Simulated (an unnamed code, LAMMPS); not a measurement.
# What went wrong? glassy 76SiO2-24K2O (mol %) (114 atoms)

Program: the unnamed code. The cell: 29 Si, 18 K and 67 O.

File input.yaml:

```yaml
crystal:
  lattice:
    - [12.03907, 0.0, 0.0]
    - [0.0, 12.03907, 0.0]
    - [0.0, 0.0, 12.03907]
  atoms:
    - { symbol: Si, position: [0.29359, 0.8374, 0.37525] }
    - { symbol: Si, position: [0.54247, 0.58247, 0.57865] }
    - { symbol: Si, position: [0.48761, 0.00279, 0.43614] }
    - { symbol: Si, position: [0.01144, 0.5813, 0.31033] }
    - { symbol: Si, position: [0.20762, 0.27283, 0.52896] }
    - { symbol: Si, position: [0.07024, 0.61009, 0.569] }
    - { symbol: Si, position: [0.16185, 0.05936, 0.6733] }
    - { symbol: Si, position: [0.66567, 0.54973, 0.81104] }
    - { symbol: Si, position: [0.1802, 0.60256, 0.12275] }
    - { symbol: Si, position: [0.86269, 0.36961, 0.34321] }
    - { symbol: Si, position: [0.97873, 0.51248, 0.98126] }
    - { symbol: Si, position: [0.5142, 0.98062, 0.17421] }
    - { symbol: Si, position: [0.66544, 0.03069, 0.96499] }
    - { symbol: Si, position: [0.2991, 0.48851, 0.63753] }
    - { symbol: Si, position: [0.16023, 0.86343, 0.15004] }
    - { symbol: Si, position: [0.83455, 0.87581, 0.42416] }
    - { symbol: Si, position: [0.37674, 0.96621, 0.79791] }
    - { symbol: Si, position: [0.30302, 0.04888, 0.03953] }
    [... 90 atom lines left out ...]
    - { symbol: O, position: [0.48993, 0.12481, 0.48723] }
    - { symbol: O, position: [0.81974, 0.0099, 0.43368] }
    - { symbol: O, position: [0.72941, 0.39691, 0.33799] }
    - { symbol: O, position: [0.69758, 0.1692, 0.51035] }
    - { symbol: O, position: [0.59771, 0.53196, 0.46631] }
    - { symbol: O, position: [0.94166, 0.46811, 0.29957] }
kpoints:
  mp_grid: { grid: [1, 1, 1] }
hamiltonian:
  xc: pbe
scf:
  occupations: { method: fixed }
  eigensolver: { kind: { support_functions: { accuracy: medium, radius: 2.0 } } }
  max_iter: 75
output:
  forces: true
```

Started as:

```bash
dft run input.yaml --threads 8 --pin off --max-ram 15872MiB --backend cpu --events-out ev --progress --plain --runs-dir out
```

The program printed:

```text
Warning: scf.eigensolver.kind.support_functions: disabling space-group detection — the functions' gradient is summed over unrotated k-points, so no spatial operation reduces the k-mesh or symmetrises the density; time reversal is kept, so that k and −k are solved as one point where they differ and the mesh holds both, and exact exchange and, on two spinor components, a DFT+U term hold to it where the run has them: [...]
Warning: basis.ecutwfc = 464 eV, auto-derived: no grid that the accuracy of the support functions lays serves the files at the lower one that their records recommend; a deck with other species or settings can derive another value
settings of this run that can trade accuracy for cost: scf.eigensolver.kind.support_functions [...]
Engine: dft, x86_64-unknown-linux-gnu
Pseudopotentials: kind: paw
Pseudopotential: Si, paw, valence charge 4, recommended cutoff 420 eV (normal), Si.paw
Pseudopotential: K, paw, valence charge 9, recommended cutoff 420 eV (normal), K.paw
Pseudopotential: O, paw, valence charge 6, recommended cutoff 420 eV (normal), O.paw
[... 5 lines on functional and potentials left out ...]
Error: SCF: the radius of support functions is under 3.57 Å, the least for these sites at the functions' level (scf.eigensolver.kind.support_functions.accuracy). Use scf.eigensolver.kind: auto, or type scf.eigensolver.kind.support_functions.radius at least as long, [...]
```

Wall time 2.1 s (8 threads of Intel Xeon 6975P-C (Granite Rapids), shared host); peak memory 0.38 GiB.

**Question.** What is wrong with this input, and how is it mended?

A radius far too short: support_functions.radius = 2.0.

The fix is to leave the radius at the level's default.

The run ended with an error.

[Logs are printed without paths, hosts, clocks, repeated set-up lines and the standing remarks that a program may print on its own settings, such as how far it seeks lower states.]

[Hosts, paths, dates, database ids (printed as entryN), source tags and the programs' standing remarks are cut or masked in the printed files.]
